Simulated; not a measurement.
## F-GeGe-F chair monolayer in a perpendicular field

Aim: how the F-GeGe-F chair monolayer screens a field along its normal, and what the field does to its bands. A positive field points along +c.

Main program and level: unnamed code; plane-wave DFT, PBE-D3(BJ), built-in PAW.

Most raw output is cut from this account.

### 1. The starting structure

The cell holds 4 atoms: 2 F and 2 Ge. Cell: a = 3.960 Å, b = 3.960 Å, c = 39.640 Å, α = 90.0°, β = 90.0°, γ = 120.0°. Vacuum lies along c.

### 2. Relaxation

The starting cell is a guess, so the in-plane lattice and the atoms are relaxed first, with the slab cut off from its images along the normal.

The input, input.yaml:

```yaml
crystal:
  lattice:
    - [3.96, 0.0, 0.0]
    - [-1.98, 3.429460599, 0.0]
    - [0.0, 0.0, 39.6399999988]
  atoms:
    - { symbol: F, position: [0.6666666667, 0.3333333333, 0.4452573159] }
    - { symbol: Ge, position: [0.6666666667, 0.3333333333, 0.4899091826] }
    - { symbol: Ge, position: [0.3333333333, 0.6666666667, 0.5100908174] }
    - { symbol: F, position: [0.3333333333, 0.6666666667, 0.5547426841] }
  periodic: [true, true, false]
kpoints:
  mp_grid: { grid: [12, 12, 1] }
hamiltonian:
  xc: pbe
  dispersion: d3bj
scf:
  occupations: { method: fermi_dirac, width: 0.05 }
  convergence: { dr2_threshold: 1.0e-09 }
relax:
  f_tol: 0.004
  max_steps: 90
  cell: {}
output:
  write_potential: true
  write_density: true
  volumetric_format: npy
```

On the command line:

```sh
$ dft run input.yaml --threads 2 --pin off --max-ram 3072MiB --backend cpu --events-out ev --progress --plain --runs-dir out
```

The job ended after 3.7 min (2 threads of Intel Xeon at 2.50GHz (Skylake/Cascade Lake), shared host; peak memory 0.87 GiB).

Step by step:

| step | energy less that of the first step (eV) | largest force component (eV/Å) | volume (Å³) |
| --- | --- | --- | --- |
| 1 | 0.0000 | 0.3125 | 538.34 |
| 2 | -0.1609 | 0.2206 | 579.02 |
| 3 | -0.1777 | 0.2172 | 609.94 |
| 4 | -0.1882 | 0.0509 | 601.05 |
| 5 | -0.1885 | 0.0042 | 600.31 |
| 6 | -0.1886 | 0.0002 | 600.18 |
| 7* | -0.2340 | 0.0011 | 600.18 |
| 8 | -0.2379 | 0.0063 | 612.33 |
| 9 | -0.2365 | 0.0170 | 618.42 |
| 10 | -0.2365 | 0.0068 | 618.81 |
| 11 | -0.2365 | 0.0001 | 618.73 |
| 12* | -0.2434 | 0.0001 | 618.73 |

Relaxation steps marked * repeat the geometry before them on a plane-wave basis chosen anew for their cell, so energy and pressure can jump there.

The run keeps the 12 symmetry operations that it works with, so distortions that break them were not tested.

| cell as run | before | after | change |
| --- | --- | --- | --- |
| a (Å) | 3.960 | 4.245 | +7.2 % |
| b (Å) | 3.960 | 4.245 | +7.2 % |

The atoms that moved most (Å, along periodic axes as changes of fractional coordinates times the final cell, across vacuum about the mean position):

| atom | dx | dy | dz | length |
| --- | --- | --- | --- | --- |
| Ge3 | 0.000 | 0.000 | -0.103 | 0.103 |
| Ge2 | 0.000 | 0.000 | 0.103 | 0.103 |
| F1 | 0.000 | 0.000 | 0.103 | 0.103 |
| F4 | 0.000 | 0.000 | -0.103 | 0.103 |

The relaxed structure:

```xyz
4
Lattice="4.2454 0.0000 0.0000 -2.1227 3.6766 0.0000 0.0000 0.0000 39.6400" Properties=species:S:1:pos:R:3
F     2.1227    1.2255   17.7532
Ge    2.1227    1.2255   19.5235
Ge    0.0000    2.4511   20.1165
F     0.0000    2.4511   21.8868
```

This step gave:

```
energy at zero smearing : -10206.9241 eV
```

The lattice constant a goes from 3.960 to 4.245 Å.

### 3. Single point, field 0, start network

A sawtooth potential applies the field, turning back in the middle of the vacuum. With the dipole correction the typed value is the field outside the slab. The induced dipole is small, so the SCF threshold is tight.

The cell differs from the one that the last finished run ended in (c 39.640 → 22.134 Å).

The input, input.yaml:

```yaml
crystal:
  lattice:
    - [4.2453882478, 0.0, 0.0]
    - [-2.1226941239, 3.6766140715, 0.0]
    - [0.0, 0.0, 22.1335053915]
  atoms:
    - { symbol: F, position: [0.6666666667, 0.3333333333, 0.4066233451] }
    - { symbol: Ge, position: [0.6666666667, 0.3333333333, 0.486603163] }
    - { symbol: Ge, position: [0.3333333333, 0.6666666667, 0.513396837] }
    - { symbol: F, position: [0.3333333333, 0.6666666667, 0.5933766549] }
kpoints:
  mp_grid: { grid: [12, 12, 1] }
  band_path:
    path: [[0, 0, 0], [0.5, 0, 0], [0.33333333, 0.33333333, 0], [0, 0, 0]]
    npoints: 16
hamiltonian:
  xc: pbe
  dispersion: d3bj
scf:
  occupations: { method: fermi_dirac, width: 0.02585 }
  convergence: { dr2_threshold: 1.0e-10 }
efield:
  axis: 3
  dipole_correction: true
  ramp_position: 0.97
  ramp_width: 0.06
  amplitude: 0
output:
  dos: { projected: true, e_range: [-6, 5] }
  write_potential: true
  write_density: true
  volumetric_format: npy
  elf: true
```

The job ended after 30 s (2 threads; peak memory 0.64 GiB).

Numbers from this step:

```
energy at zero smearing   : -10206.9242 eV
work function, upper face : 7.065 eV
dipole along the normal   : -2.00e-6 e·Å
```

Running mean over a fixed 2.5 Å (it still follows the layers) of the planar mean; the ramp of the sawtooth is left out. The electron's electrostatic potential energy less the Fermi level by z:

z (Å), electron's electrostatic potential energy less the Fermi level (eV) and a bar from the least value:
```
     2.95       7.06 ##############################
     3.39       7.06 ##############################
     3.84       7.06 ##############################
     4.28       7.06 ##############################
     4.72       7.06 ##############################
     5.16       7.06 ##############################
     5.61       7.06 ##############################
     6.05       7.06 ##############################
     6.49       7.06 ##############################
     6.94       7.03 ##############################
     7.38       6.77 #############################
     7.82       6.00 ###########################
     8.26       5.12 #########################
     8.71       4.29 #######################
     9.15       2.73 ###################
     9.59       0.34 ############
    10.03      -2.09 ######
    10.48      -3.67 ##
    10.92      -4.43 
    11.21      -4.43 
    11.66      -3.67 ##
    12.10      -2.09 ######
    12.54       0.34 ############
    12.98       2.73 ###################
    13.43       4.29 #######################
    13.87       5.12 #########################
    14.31       6.00 ###########################
    14.76       6.77 #############################
    15.20       7.03 ##############################
    15.64       7.06 ##############################
    16.08       7.06 ##############################
    16.53       7.06 ##############################
    16.97       7.06 ##############################
    17.41       7.06 ##############################
    17.85       7.06 ##############################
    18.30       7.06 ##############################
    18.74       7.06 ##############################
    19.18       7.06 ##############################
```

The density of states has structure finer than the step of the table below, so its rows give means over 0.25 eV, whole bins alone (the curve runs from -6 to 1.99 eV). Peaks (eV: height): -4.700: 18.0, -4.320: 8.56, -3.850: 32.3, -3.330: 5.05.

Density of states against energy, zero at the Fermi level; means over each step:

energy (eV), density of states (states/eV a cell) and a bar:
```
    -5.25        0.0 
    -5.00        2.4 ######
    -4.75       10.0 ##########################
    -4.50        5.1 #############
    -4.25        5.8 ###############
    -4.00        4.1 ###########
    -3.75       11.5 ##############################
    -3.50        1.5 ####
    -3.25        3.2 ########
    -3.00        1.3 ###
    -2.75        0.7 ##
    -2.50        0.5 #
    -2.25        0.3 #
    -2.00        0.8 ##
    -1.75        1.2 ###
    -1.50        1.3 ###
    -1.25        1.6 ####
    -1.00        1.6 ####
    -0.75        1.0 ##
    -0.50        0.7 ##
    -0.25        0.5 #
     0.00        0.2 
     0.25        0.0 
     0.50        0.0 
     0.75        0.1 
     1.00        0.1 
     1.25        0.2 #
     1.50        0.4 #
     1.75        1.5 ####
```

Projected DOS per atom over height of the atomic layer and energy from the Fermi level. Layers: F Ge Ge F from below.

Ten even steps from '0' (0.00 states/eV) to '9' (3.12 states/eV), each cell a mean:
```
0220
0000
0000
0000
0000
0000
0000
0110
0220
0110
0110
0000
0000
1001
3003
8008
9009
6226
9339
1001
0000
0000
```
Columns: height of the atomic layer (Å) from 9 to 13.1 (not evenly spaced); rows upwards: energy from the Fermi level (eV) from -5.96 to 1.96.

The electronic bands at the labelled points (eV, zero at the Fermi level):

| point | band 18 | band 19 | band 20 | band 21 | band 22 | band 23 | band 24 | band 25 |
| --- | --- | --- | --- | --- | --- | --- | --- | --- |
| Γ | -3.84 | -3.84 | -0.08 | -0.01 | -0.01 | 1.98 | 3.98 | 3.98 |
| halfway | -3.84 | -3.79 | -2.62 | -0.65 | 1.79 | 2.58 | 5.13 | 5.87 |
| M | -3.85 | -3.71 | -3.33 | -1.06 | 1.56 | 3.72 | 4.90 | 8.19 |
| halfway | -3.91 | -3.63 | -3.37 | -1.69 | 3.05 | 3.93 | 4.90 | 7.11 |
| K | -3.95 | -3.50 | -3.50 | -2.04 | 4.51 | 4.51 | 5.52 | 5.52 |
| halfway | -3.87 | -3.76 | -2.81 | -1.10 | 2.49 | 3.13 | 4.21 | 6.69 |
| Γ | -3.84 | -3.84 | -0.08 | -0.01 | -0.01 | 1.98 | 3.98 | 3.98 |

Electrostatic potential energy in the ca plane at fractional y = 0.333, with atoms of F and Ge within 0.2 Å of it. With pseudopotentials it is smooth inside the atoms' cores, unlike the true potential.

Values in eV, 6 rows by 16 columns, each cell a mean:
```
  3   3   3   3   3   3   2  -2 -10 -13  -2   1   2   3   3   3
  3   3   3   3   3   3  -7 -31 -27 -32  -5   1   2   3   3   3
  3   3   3   3   3   3  -4 -24 -24 -29  -4   1   2   3   3   3
  3   3   3   3   3   3   2   1  -6  -8  -2   1   2   3   3   3
  3   3   3   3   3   3   2   1  -2  -5  -3   1   3   3   3   3
  3   3   3   3   3   3   2   1  -2  -5  -2   1   3   3   3   3
```
Columns run along c (16.0 Å, from fractional 0.09 to 0.81 of the cell; values clipped at the 3rd and 97th percentile), rows up along a (4.2 Å). Atoms in or near the plane, at fractional coordinates: F at (0.41, 0.67), Ge at (0.49, 0.67).

ELF in the ca plane at fractional y = 0.333, with atoms of F and Ge within 0.2 Å of it. It is the smooth field of the valence electrons, not physical close to the nuclei.

Ten even steps from '0' (0.00) to '9' (0.81), each cell a mean:
```
00000000000000000245421367863000000000000000
00000000000000001479963344564100000000000000
00000000000000002699994201354100000000000000
00000000000000002698685100254100000000000000
00000000000000002599984211354100000000000000
00000000000000001378862345664000000000000000
00000000000000000134311368862000100000000000
00000000000000000000000367752012210000000000
00000000000000000000000256642123321000000000
00000000000000000000000256642123321000000000
00000000000000000011000368752002210000000000
```
Columns run along c (16.0 Å, from fractional 0.09 to 0.81 of the cell), rows up along a (4.2 Å). Atoms in or near the plane, at fractional coordinates: F at (0.41, 0.67), Ge at (0.49, 0.67).

Valence density in the ca plane at fractional y = 0.333, with atoms of F and Ge within 0.2 Å of it. It is the smooth field of the valence electrons, not physical close to the nuclei.

Values in e/Å³, 6 rows by 16 columns, each cell a mean:
```
 0  0  0  0  0  0  0  0  0  0  0  0  0  0  0  0
 0  0  0  0  0  0  1  6  5 10  0  0  0  0  0  0
 0  0  0  0  0  0  1  4  3  6  0  0  0  0  0  0
 0  0  0  0  0  0  0  0  0  0  0  0  0  0  0  0
 0  0  0  0  0  0  0  0  0  0  0  0  0  0  0  0
 0  0  0  0  0  0  0  0  0  0  0  0  0  0  0  0
```
Columns run along c (16.0 Å, from fractional 0.09 to 0.81 of the cell), rows up along a (4.2 Å). Atoms in or near the plane, at fractional coordinates: F at (0.41, 0.67), Ge at (0.49, 0.67).

The work function of the upper face is 7.06 eV.

### 4. Atoms held, field 0.1 V/Å

input.yaml, as its differences from that of step 3:

```diff
@@ -24,7 +24,6 @@
   dipole_correction: true
-  ramp_position: 0.97
-  ramp_width: 0.06
-  amplitude: 0
+  ramp_position: 0.9322
+  ramp_width: 0.1355
+  amplitude: 0.1
 output:
-  dos: { projected: true, e_range: [-6, 5] }
   write_potential: true
@@ -32,2 +31 @@
   volumetric_format: npy
-  elf: true
```

Wall time 33 s (2 threads); peak memory 0.57 GiB; 64 s of CPU time.

The dipole is 0.0296 e·Å.

### 5. Single point, field -0.1 V/Å

input.yaml, as its differences from that of step 4:

```diff
@@ -26,3 +26,3 @@
   ramp_width: 0.1355
-  amplitude: 0.1
+  amplitude: -0.1
 output:
```

Wall time 32 s (2 threads); peak memory 0.59 GiB.

The dipole is -0.0296 e·Å.

### 6. Response, atoms held

This step: plane-wave DFT, PBE-D3(BJ), built-in PAW; response to a field along the normal, atoms held.

The dipoles give the slope, and the difference of two potentials shows where the field is screened.

Numbers from this step:

```
equivalent conductor thickness p/(ε₀AE) : 3.437 Å
distance between the outer atoms        : 4.134 Å
```

Table of dipole of the cell by applied field:

| applied field (V/Å) | dipole of the cell (e·Å) |
| --- | --- |
| -0.1000 | -0.0296 |
| 0.0000 | -2.0e-6 |
| 0.1000 | 0.0296 |

Local field over the applied field, running mean. From the potentials at -0.1 and 0.1 V/Å; running mean over 2.5 Å. Table of local field over applied field by z:

| z (Å) | local field over applied field |
| --- | --- |
| 4.5 | 1.000 |
| 5.0 | 1.000 |
| 5.5 | 1.000 |
| 6.0 | 0.998 |
| 6.5 | 0.993 |
| 7.0 | 0.971 |
| 7.5 | 0.913 |
| 8.0 | 0.821 |
| 8.5 | 0.712 |
| 9.0 | 0.600 |
| 9.5 | 0.463 |
| 10.0 | 0.329 |
| 10.5 | 0.249 |
| 11.0 | 0.234 |
| 11.5 | 0.240 |
| 12.0 | 0.301 |
| 12.5 | 0.424 |
| 13.0 | 0.566 |
| 13.5 | 0.683 |
| 14.0 | 0.793 |
| 14.5 | 0.890 |
| 15.0 | 0.960 |
| 15.5 | 0.989 |
| 16.0 | 0.997 |
| 16.5 | 0.999 |
| 17.0 | 1.000 |
| 17.5 | 1.000 |
| 18.0 | 1.000 |

The induced electron density oscillates, so the rows of the table below give means over windows of 0.5 Å about each position, cut where the curve ends. Its maxima inside the range that stand out by 2 % of the span (Å: e/Å³ per V/Å): 8.56: 0.00280, 9.30: 0.00159, 10.48: 0.00338, 12.39: 7.6e-5, 13.13: -4.4e-4. Its minima: 9.00: 4.4e-4, 9.74: -7.6e-5, 11.66: -0.00338, 12.84: -0.00159, 13.58: -0.00280.

Electrons, planar mean, per unit field. Induced electron density against z; means over each step:

| z (Å) | induced electron density (e/Å³ per V/Å) |
| --- | --- |
| 5.0 | 2.1e-7 |
| 5.5 | 1.0e-6 |
| 6.0 | 5.1e-6 |
| 6.5 | 2.4e-5 |
| 7.0 | 1.1e-4 |
| 7.5 | 4.4e-4 |
| 8.0 | 0.00142 |
| 8.5 | 0.00251 |
| 9.0 | 0.00114 |
| 9.5 | 5.9e-4 |
| 10.0 | 0.00102 |
| 10.5 | 0.00294 |
| 11.0 | 4.7e-4 |
| 11.5 | -0.00267 |
| 12.0 | -0.00173 |
| 12.5 | -2.8e-4 |
| 13.0 | -0.00107 |
| 13.5 | -0.00226 |
| 14.0 | -0.00183 |
| 14.5 | -6.2e-4 |
| 15.0 | -1.6e-4 |
| 15.5 | -3.6e-5 |
| 16.0 | -7.8e-6 |
| 16.5 | -1.6e-6 |
| 17.0 | -3.2e-7 |

By hand: between -0.1 and 0.1 V/Å the dipole changes by 0.05929 e·Å, a slope of 0.2965 e·Å²/V. A perfect conductor of thickness t has p = ε₀AEt, so t = 180.95 × 0.2965 / 15.609 = 3.44 Å (e/ε₀ = 180.95 V·Å, A in Å²).

The induced dipole is that of a conductor 3.44 Å thick.

### 7. Results

```json
{"gap without field": "none", "work function, upper face": "7.06 eV", "equivalent conductor thickness, atoms held": "3.44 Å"}
```

The induced dipole equals that of a perfect conductor 3.44 Å thick, while the outer atoms lie 4.13 Å apart. There is no gap over 0.03 eV, with or without the field. Spin-orbit coupling is left out.

[Logs are printed without paths, hosts, clocks, repeated set-up lines and the standing remarks that a program may print on its own settings, such as how far it seeks lower states.]

[Hosts, paths, dates, database ids (printed as entryN), source tags and the programs' standing remarks are cut or masked in the printed files.]

[Maps of the electrostatic potential energy from the program leave out the sawtooth potential of an applied field or a dipole correction, so their vacuum need not be flat; planar profiles and work functions include it.]

[The density of states shown here was stored with 400 of the rows of the run's finer table, so its peaks can read low, often by over a quarter, or be missed, and its means over a window can be off by a tenth or more.]
